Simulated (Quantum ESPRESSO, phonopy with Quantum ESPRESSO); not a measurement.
# TlSi (Pm-3m): two roads to the force constants, part 2 of 4

Do displaced supercells give the phonons of TlSi (Pm-3m) that linear response gives?

Quantum ESPRESSO 7.5; DFT LDA, scalar-relativistic, plane waves, JTH PAW pseudopotentials.

So far. Step 2 (A probe with smearing): No gap opens on this mesh, so smearing is kept; the start stands at 1.8 GPa. Step 4 (Self-consistent run for the response): The cell stands at -0.14 GPa, close enough for phonons. The relaxed cell has a = 3.506 Å (conventional setting).

The structure was built from a prototype and need not be the compound's stable phase.

## 5. Phonons on a q mesh

Linear response treats each wavevector in the unit cell, with no supercell; the 2×2×2 mesh fixes the range of the force constants to be had.

The input, ph.in:

```
phonons
&INPUTPH
  prefix       = 'x'
  outdir       = './tmp'
  fildyn       = 'x.dyn'
  tr2_ph       = 1.0d-18
  alpha_mix(1) = 0.4
  nmix_ph      = 8
  ldisp        = .true.
  nq1          = 2
  nq2          = 2
  nq3          = 2
/
```

The run is started by

```bash
$ OMP_NUM_THREADS=1 mpirun -n 4 ph.x -nk 4 -in ph.in > ph.out
```

Numbers of over 12 decimals in the logs are rounded to 6 here.

Log:

```text
[banners, grids, parts of the stress and lines that vanish by symmetry left out]
[banner, memory and clock lines left out]
Program PHONON v.7.5

     ./tmp/x.save/

     file Si.upf: wavefunction(s)  0S 0P renormalized
     file Tl.upf: wavefunction(s)  0S 6P 0P 5D 0D renormalized

     IMPORTANT: XC functional enforced from input :
     Exchange-correlation= PW
                           (   1   4   0   0   0   0   0)
     Any further DFT definition will be discarded
     Please, verify this is what you really want

     G-vector sticks info

     Check: negative core charge=   -0.000006

     negative rho (up, down):  8.573E-03 0.000E+00
     Reading collected, re-writing distributed wavefunctions in ./tmp/

     Dynamical matrices for ( 2, 2, 2)  uniform grid of q-points
     (   4 q-points):
       N         xq(1)         xq(2)         xq(3)
       1   0.000000000   0.000000000   0.000000000
       2   0.000000000   0.000000000  -0.500000000
       3   0.000000000  -0.500000000  -0.500000000
       4  -0.500000000  -0.500000000  -0.500000000

     Number and degeneracy of irreps per q-point
       N         xq(1)         xq(2)         xq(3)   N irreps
       1   0.000000000   0.000000000   0.000000000       2
        3   3
       2   0.000000000   0.000000000  -0.500000000       4
        1   2   1   2
       3   0.000000000  -0.500000000  -0.500000000       4
        1   1   2   2
       4  -0.500000000  -0.500000000  -0.500000000       2
        3   3

     Calculation of q =    0.0000000   0.0000000   0.0000000

     phonons

     bravais-lattice index     =            1
     lattice parameter (alat)  =       6.6248  a.u.
     unit-cell volume          =     290.7520 (a.u.)^3
     number of atoms/cell      =            2
     number of atomic types    =            2
     kinetic-energy cut-off    =      40.0000  Ry
     charge density cut-off    =     200.0000  Ry
     convergence threshold     =      1.0E-18
     beta                      =       0.4000
     number of iterations used =            8
     Exchange-correlation= PW
                           (   1   4   0   0   0   0   0)

     celldm(1)=    6.62482  celldm(2)=    0.00000  celldm(3)=    0.00000
     celldm(4)=    0.00000  celldm(5)=    0.00000  celldm(6)=    0.00000

     crystal axes: (cart. coord. in units of alat)
               a(1) = (  1.0000  0.0000  0.0000 )
               a(2) = (  0.0000  1.0000  0.0000 )
               a(3) = (  0.0000  0.0000  1.0000 )

     reciprocal axes: (cart. coord. in units 2 pi/alat)
               b(1) = (  1.0000  0.0000  0.0000 )
               b(2) = (  0.0000  1.0000  0.0000 )
               b(3) = (  0.0000  0.0000  1.0000 )

     Atoms inside the unit cell:

     Cartesian axes

     site n.  atom      mass           positions (alat units)
        1  Si     28.0850   tau(    1) = (    0.00000    0.00000    0.00000  )
        2  Tl    204.3800   tau(    2) = (    0.50000    0.50000    0.50000  )

     Computing dynamical matrix for
                    q = (   0.0000000   0.0000000   0.0000000 )

     49 Sym.Ops. (with q -> -q+G )

     G cutoff =  222.3406  (  13949 G-vectors)     FFT grid: ( 30, 30, 30)
     G cutoff =  177.8725  (   9843 G-vectors)  smooth grid: ( 27, 27, 27)

     number of k points=    56  Marzari-Vanderbilt smearing, width (Ry)=  0.0200

     PseudoPot. # 1 for Si read from file:
     ./pseudo/Si.upf
     Pseudo is Projector augmented-wave + core cor, Zval =  4.0
     Shape of augmentation charge: BESSEL
     Using radial grid of  988 points,  4 beta functions with:
                l(1) =   0
                l(2) =   0
                l(3) =   1
                l(4) =   1
     Q(r) pseudized with 0 coefficients

     PseudoPot. # 2 for Tl read from file:
     ./pseudo/Tl.upf
     Pseudo is Projector augmented-wave + core cor, Zval = 13.0
     Shape of augmentation charge: BESSEL
     Using radial grid of 1129 points,  6 beta functions with:
                l(1) =   0
                l(2) =   0
                l(3) =   1
                l(4) =   1
                l(5) =   2
                l(6) =   2
     Q(r) pseudized with 0 coefficients

     Mode symmetry, O_h (m-3m)  point group:

     Atomic displacements:
     There are    2 irreducible representations

     Representation     1      3 modes -  To be done

     Representation     2      3 modes -  To be done

     Alpha used in Ewald sum =   2.0000

     negative rho (up, down):  8.573E-03 0.000E+00

     Representation #   1 modes #   1   2   3

     Self-consistent Calculation
      iter #   1   av.it.:   7.9
      thresh= 1.000E-02 alpha_mix =  0.400 |ddv_scf|^2 =  7.625E-06
      iter #   2   av.it.:  11.8
      thresh= 2.761E-04 alpha_mix =  0.400 |ddv_scf|^2 =  2.014E-07
      iter #   3   av.it.:  12.6
      thresh= 4.488E-05 alpha_mix =  0.400 |ddv_scf|^2 =  3.576E-08
      iter #   4   av.it.:  12.3
      thresh= 1.891E-05 alpha_mix =  0.400 |ddv_scf|^2 =  8.797E-09
      iter #   5   av.it.:  11.8
      thresh= 9.379E-06 alpha_mix =  0.400 |ddv_scf|^2 =  4.856E-11
      iter #   6   av.it.:  13.9
      thresh= 6.968E-07 alpha_mix =  0.400 |ddv_scf|^2 =  2.460E-12
      iter #   7   av.it.:  13.1
      thresh= 1.568E-07 alpha_mix =  0.400 |ddv_scf|^2 =  6.284E-14
      iter #   8   av.it.:  13.2
      thresh= 2.507E-08 alpha_mix =  0.400 |ddv_scf|^2 =  2.090E-17
      iter #   9   av.it.:  13.6
      thresh= 4.572E-10 alpha_mix =  0.400 |ddv_scf|^2 =  5.891E-18
      iter #  10   av.it.:  12.6
      thresh= 2.427E-10 alpha_mix =  0.400 |ddv_scf|^2 =  1.133E-20

     End of self-consistent calculation

     Convergence has been achieved

     Representation #   2 modes #   4   5   6

     Self-consistent Calculation
      iter #   1   av.it.:   4.5
      thresh= 1.000E-02 alpha_mix =  0.400 |ddv_scf|^2 =  5.995E-08
      iter #   2   av.it.:  13.7
      thresh= 2.448E-05 alpha_mix =  0.400 |ddv_scf|^2 =  6.833E-09
      iter #   3   av.it.:  13.8
      thresh= 8.266E-06 alpha_mix =  0.400 |ddv_scf|^2 =  1.016E-09
      iter #   4   av.it.:  14.2
      thresh= 3.187E-06 alpha_mix =  0.400 |ddv_scf|^2 =  9.292E-12
[...]
End of self-consistent calculation

     Convergence has been achieved

     Number of q in the star =    1
     List of q in the star:
          1   0.000000000   0.000000000   0.000000000

     Diagonalizing the dynamical matrix

     q = (    0.000000000   0.000000000   0.000000000 )

 **************************************************************************
     freq (    1) =      -0.044326 [THz] =      -1.478572 [cm-1]
     freq (    2) =      -0.044326 [THz] =      -1.478572 [cm-1]
     freq (    3) =      -0.044326 [THz] =      -1.478572 [cm-1]
     freq (    4) =       3.957109 [THz] =     131.994945 [cm-1]
     freq (    5) =       3.957109 [THz] =     131.994945 [cm-1]
     freq (    6) =       3.957109 [THz] =     131.994945 [cm-1]
 **************************************************************************

     Mode symmetry, O_h (m-3m)  point group:

     freq (   1-   3) =         -1.5  [cm-1]   --> T_1u G_15  G_4- I
     freq (   4-   6) =        132.0  [cm-1]   --> T_1u G_15  G_4- I

     Calculation of q =    0.0000000   0.0000000  -0.5000000
     [... set-up and bands at k+q left out ...]

     Mode symmetry, D_4h(4/mmm) point group:

     Atomic displacements:
     There are    4 irreducible representations

     Representation     1      1 modes -  To be done

     Representation     2      2 modes -  To be done

     Representation     3      1 modes -  To be done

     Representation     4      2 modes -  To be done

     Message from routine init_vloc:
     Interpolation table for Vloc re-allocated

     Alpha used in Ewald sum =   2.0000

     negative rho (up, down):  8.573E-03 0.000E+00

     Representation #   1 mode #   1

     Self-consistent Calculation

[...]
End of self-consistent calculation

     Convergence has been achieved

     Representation #   2 modes #   2   3

     Self-consistent Calculation

[...]
End of self-consistent calculation

     Convergence has been achieved

     Representation #   3 mode #   4

     Self-consistent Calculation

[...]
End of self-consistent calculation

     Convergence has been achieved

     Representation #   4 modes #   5   6

     Self-consistent Calculation

[...]
End of self-consistent calculation

     Convergence has been achieved

     Number of q in the star =    3
     List of q in the star:
          1   0.000000000   0.000000000  -0.500000000
          2   0.000000000  -0.500000000   0.000000000
          3  -0.500000000   0.000000000   0.000000000

     Diagonalizing the dynamical matrix

     q = (    0.000000000   0.000000000  -0.500000000 )

 **************************************************************************
     freq (    1) =       1.432927 [THz] =      47.797288 [cm-1]
     freq (    2) =       1.432927 [THz] =      47.797288 [cm-1]
     freq (    3) =       1.433646 [THz] =      47.821300 [cm-1]
     freq (    4) =       2.448548 [THz] =      81.674757 [cm-1]
     freq (    5) =       2.931422 [THz] =      97.781708 [cm-1]
     freq (    6) =       2.931422 [THz] =      97.781708 [cm-1]
 **************************************************************************

     Mode symmetry, D_4h(4/mmm) point group:

     freq (   1-   2) =         47.8  [cm-1]   --> E_g  X_5  M_5
     freq (   3-   3) =         47.8  [cm-1]   --> A_2u X_4' M_4'
     freq (   4-   4) =         81.7  [cm-1]   --> A_1g X_1  M_1
     freq (   5-   6) =         97.8  [cm-1]   --> E_u  X_5' M_5'

     Calculation of q =    0.0000000  -0.5000000  -0.5000000
     [... set-up and bands at k+q left out ...]

     Mode symmetry, D_4h(4/mmm) point group:

     Atomic displacements:
     There are    4 irreducible representations

     Representation     1      1 modes -  To be done

     Representation     2      1 modes -  To be done

     Representation     3      2 modes -  To be done

     Representation     4      2 modes -  To be done

     Alpha used in Ewald sum =   2.0000

     negative rho (up, down):  8.573E-03 0.000E+00

     Representation #   1 mode #   1

     Self-consistent Calculation

[...]
End of self-consistent calculation

     Convergence has been achieved

     Representation #   2 mode #   2

     Self-consistent Calculation

[...]
End of self-consistent calculation

     Convergence has been achieved

     Representation #   3 modes #   3   4

     Self-consistent Calculation

[...]
End of self-consistent calculation

     Convergence has been achieved

     Representation #   4 modes #   5   6

     Self-consistent Calculation

[...]
End of self-consistent calculation

     Convergence has been achieved

     Number of q in the star =    3
     List of q in the star:
          1   0.000000000  -0.500000000  -0.500000000
          2  -0.500000000  -0.500000000   0.000000000
          3  -0.500000000   0.000000000  -0.500000000

     Diagonalizing the dynamical matrix

     q = (    0.000000000  -0.500000000  -0.500000000 )

 **************************************************************************
     freq (    1) =      -1.307258 [THz] =     -43.605423 [cm-1]
     freq (    2) =      -1.307258 [THz] =     -43.605423 [cm-1]
     freq (    3) =       1.164666 [THz] =      38.849077 [cm-1]
     freq (    4) =       2.805955 [THz] =      93.596596 [cm-1]
     freq (    5) =       3.877715 [THz] =     129.346661 [cm-1]
     freq (    6) =       3.877715 [THz] =     129.346661 [cm-1]
 **************************************************************************

     Mode symmetry, D_4h(4/mmm) point group:

     freq (   1-   2) =        -43.6  [cm-1]   --> E_u  X_5' M_5'
     freq (   3-   3) =         38.8  [cm-1]   --> B_1u X_2' M_2'
     freq (   4-   4) =         93.6  [cm-1]   --> A_2u X_4' M_4'
     freq (   5-   6) =        129.3  [cm-1]   --> E_u  X_5' M_5'

     Calculation of q =   -0.5000000  -0.5000000  -0.5000000
     [... set-up and bands at k+q left out ...]

     Mode symmetry, O_h (m-3m)  point group:

     Atomic displacements:
     There are    2 irreducible representations

     Representation     1      3 modes -  To be done

     Representation     2      3 modes -  To be done

     Alpha used in Ewald sum =   2.0000

     negative rho (up, down):  8.573E-03 0.000E+00

     Representation #   1 modes #   1   2   3

     Self-consistent Calculation

[...]
End of self-consistent calculation

     Convergence has been achieved

     Representation #   2 modes #   4   5   6

     Self-consistent Calculation

[...]
iter #   3   av.it.:  12.4
      thresh= 9.754E-06 alpha_mix =  0.400 |ddv_scf|^2 =  1.678E-09

      iter #   4   av.it.:  12.6
      thresh= 4.096E-06 alpha_mix =  0.400 |ddv_scf|^2 =  1.085E-11

      iter #   5   av.it.:  13.9
      thresh= 3.294E-07 alpha_mix =  0.400 |ddv_scf|^2 =  9.144E-14

      iter #   6   av.it.:  13.6
      thresh= 3.024E-08 alpha_mix =  0.400 |ddv_scf|^2 =  9.081E-15

      iter #   7   av.it.:  14.2
      thresh= 9.529E-09 alpha_mix =  0.400 |ddv_scf|^2 =  2.485E-17

      iter #   8   av.it.:  12.9
      thresh= 4.985E-10 alpha_mix =  0.400 |ddv_scf|^2 =  3.352E-18

      iter #   9   av.it.:  12.7
      thresh= 1.831E-10 alpha_mix =  0.400 |ddv_scf|^2 =  4.759E-21

     End of self-consistent calculation

     Convergence has been achieved

     Number of q in the star =    1
     List of q in the star:
          1  -0.500000000  -0.500000000  -0.500000000

     Diagonalizing the dynamical matrix

     q = (   -0.500000000  -0.500000000  -0.500000000 )

 **************************************************************************
     freq (    1) =       2.128125 [THz] =      70.986602 [cm-1]
     freq (    2) =       2.128125 [THz] =      70.986602 [cm-1]
     freq (    3) =       2.128125 [THz] =      70.986602 [cm-1]
     freq (    4) =       2.367032 [THz] =      78.955697 [cm-1]
     freq (    5) =       2.367032 [THz] =      78.955697 [cm-1]
     freq (    6) =       2.367032 [THz] =      78.955697 [cm-1]
 **************************************************************************

     Mode symmetry, O_h (m-3m)  point group:

     freq (   1-   3) =         71.0  [cm-1]   --> T_1u G_15  G_4-
     freq (   4-   6) =         79.0  [cm-1]   --> T_2g G_25' G_5+


[key lines of the parts left out:]
the Fermi energy is     9.7264 ev
```

Run time: 7.6 min. Hardware: 4 MPI ranks of Arm Neoverse V1, shared host.

Read from the output:

```yaml
largest_acoustic_frequency_at_the_zone_centre_before_the_sum_rule: -1.48 cm⁻¹
highest_optical_zone_centre_mode_no_lo_to_term: 132.0 cm⁻¹
lowest_optical_zone_centre_mode: 132.0 cm⁻¹
lowest_mode_on_the_q_mesh_acoustic_ones_at_the_zone_centre_apart: -43.61 cm⁻¹
```

Frequencies (cm⁻¹) at each irreducible wavevector; negative means imaginary. Frequencies by wavevector:

```tsv
q (fractions)	star	mode 1	mode 2	mode 3	mode 4	mode 5	mode 6
0 0 0	1	-1.48	-1.48	-1.48	132	132	132
0 0 -0.5	3	47.8	47.8	47.82	81.67	97.78	97.78
0 -0.5 -0.5	3	-43.61	-43.61	38.85	93.6	129.3	129.3
-0.5 -0.5 -0.5	1	70.99	70.99	70.99	78.96	78.96	78.96
```

The acoustic modes at Γ come out as far as 1.5 cm⁻¹ from zero, where they should vanish, a small numerical error.

## 6. Fourier transform to real space

The dynamical matrices of the mesh are Fourier-transformed to force constants in real space.

The input, q2r.in:

```
&INPUT
  fildyn = 'x.dyn'
  zasr   = 'crystal'
  flfrc  = 'x.fc'
/
```

The run is started by

```bash
$ q2r.x < q2r.in > q2r.out
```

Log:

```text
[banners, grids, parts of the stress and lines that vanish by symmetry left out]
[banner, memory and clock lines left out]
Program Q2R v.7.5

  reading grid info from file x.dyn0

  reading force constants from file x.dyn1
  Dielectric Tensor not found
  nqs=            1
 q=   0.00000000  0.00000000  0.00000000
  reading force constants from file x.dyn2
  nqs=            3
 q=   0.00000000  0.00000000 -0.50000000
[...]
reading force constants from file x.dyn3
  nqs=            3
[...]
q=  -0.50000000  0.00000000 -0.50000000
  reading force constants from file x.dyn4
  nqs=            1
 q=  -0.50000000 -0.50000000 -0.50000000

      q-space grid ok, #points =    8

      fft-check success (sum of imaginary terms < 10^-12)
```

Run time: 0.45 s. Hardware: 1 thread.

## 7. Interpolated phonon bands

From the force constants any wavevector is cheap; points of the mesh come back as solved, but for the sum rule and, in polar crystals, the LO-TO term at Γ; the rest is interpolation.

The input, matdyn.in:

```
&INPUT
  asr              = 'crystal'
  flfrc            = 'x.fc'
  flfrq            = 'x.freq'
  flvec            = 'x.modes'
  q_in_band_form   = .true.
  q_in_cryst_coord = .true.
/
8
  0.0000000   0.0000000   0.0000000  12  ! GAMMA
  0.0000000   0.5000000   0.0000000  12  ! X
  0.5000000   0.5000000   0.0000000  12  ! M
  0.0000000   0.0000000   0.0000000  12  ! GAMMA
  0.5000000   0.5000000   0.5000000  12  ! R
  0.0000000   0.5000000   0.0000000   1  ! X
  0.5000000   0.5000000   0.5000000  12  ! R
  0.5000000   0.5000000   0.0000000   1  ! M
```

The run is started by

```bash
$ matdyn.x -in matdyn.in > matdyn.out
```

Log:

```text
[banner, memory and clock lines left out]
Program MATDYN v.7.5

 mass for atomic type   1 not given; uses mass from file x.fc
 mass for atomic type   2 not given; uses mass from file x.fc
 Norm of the difference between old and new effective charges:    0.000000

 Norm of the difference between old and new force-constants:   3.46833e-05

     Message from routine matdyn:
     Z* not found in file x.fc, TO-LO splitting at q=0 will be absent!
     Message from routine matdyn:
     Z* not found in file x.fc, TO-LO splitting at q=0 will be absent!

Note: The following floating-point exceptions are signalling: IEEE_UNDERFLOW_FLAG
```

It took 0.46 s on 1 thread.

Read from the output:

| Item | Value |
| --- | --- |
| lowest frequency on the path | -43.84 cm⁻¹ |

Matdyn.x, sum rule crystal. The phonon branches at the labelled points (cm⁻¹):

```tsv
point	branch 1	branch 2	branch 3	branch 4	branch 5	branch 6
Γ	0	0	0	132	132	132
halfway	28	28	45	106	118	118
X	48	48	48	82	98	98
halfway	-41	33	44	96	107	120
M	-44	-44	39	94	129	129
halfway	-34	35	60	98	108	120
Γ	0	0	0	132	132	132
halfway	25	25	36	106	110	110
R	71	71	71	79	79	79
halfway	-37	23	62	90	108	117
X	48	48	48	82	98	98
jump to R	71	71	71	79	79	79
halfway	6	6	62	83	114	114
M	-44	-44	39	94	129	129
```

The phonon branches as a text plot (rows in cm⁻¹):

```
    128 |***         ******    ******                          **
    121 |  **       **   *******    ***                       *
    114 |    *     **      * *       * * **        ****      *
    106 |   * *  **         * *       * ** *     ***** *    *
     99 |    * *****      ****         *  ****   *    **** *
     92 |           ******                  *** *   ***       ***
     84 |     *** *                           *   **     **  *
     77 |                                      ***     ** ***
     70 |        *                            **  **   *  * *
     62 |         *          *              **      *   * *  *
     55 |     *               *       **      *      **       *
     48 |   ** *****        *        *     *    *      *** *
     40 |     *     *********  *          * **   *    *        **
     33 |  * *             * *      *   **       *   *
     26 |   *                 * *       *         * *   *   *
     18 | **     *  *          *   *   * * *       *
     11 |**                     **   **           *
      4 |*                       * **                        *
     -3 |                       ***
    -11 |                      *          *
    -18 |         *       *   *                        *
    -25 |            *       *                     *
    -33 |                *                                    *
    -40 |          **********                       ***        **
         Γ      X      M          Γ            R        X|R     M
```

Lowest modes at the softest wavevector of the mesh; phase exp(i q.(R + tau)). Modes at q = (0.500, 0.000, 0.500), with each element's share of the kinetic energy (negative means imaginary):

```tsv
mode	frequency (cm⁻¹)	Si %	Tl %
1	-43.6	40	60
2	-43.6	40	60
3	38.8	0	100
4	93.6	100	0
5	129.3	60	40
6	129.3	60	40
```

Displacements in mode 2 (-43.6 cm⁻¹), the largest set to 1, in the home cell:
```
Si1  0.00  0.00 -1.00
Tl2 -0.45  0.00  0.00
```

Displacements in mode 4 (93.6 cm⁻¹), the largest set to 1, in the home cell:
```
Si1 0.00 1.00 0.00
Tl2 0.00 0.00 0.00
```

Force constants by pair (phonopy on the run's constants); pairs near half the supercell's span include their periodic images. Pair force constants, by row:

```tsv
atom	neighbour	distance (Å)	third of the trace (eV/Å²)	along the pair's line (eV/Å²)
Si1	itself	0	0.8922	–
Si1	Tl	3.036	-0.198	-0.8337
Si1	Si	3.506	0.1074	0.2237
Si1	Si	4.958	0.0533	0.1204
Si1	Si	6.072	0.2093	0.2093
Tl2	itself	0	3.023	–
Tl2	Si	3.036	-0.198	-0.8337
Tl2	Tl	3.506	-0.4304	-1.486
Tl2	Tl	4.958	0.037	0.0151
Tl2	Tl	6.072	-0.2598	-0.2598
```

Mode patterns, pair constants, displacements and means over the zone were worked out by phonopy from the force constants of q2r.x.

The path dips to 44i cm⁻¹.

(Part 2 of 4 ends here.)

[Host names and launcher messages were left out of these logs when they were recorded.]

[Logs are printed without paths, hosts, clocks, repeated set-up lines and the standing remarks that a program may print on its own settings, such as how far it seeks lower states.]

[Hosts, paths, dates, database ids (printed as entryN), source tags and the programs' standing remarks are cut or masked in the printed files.]
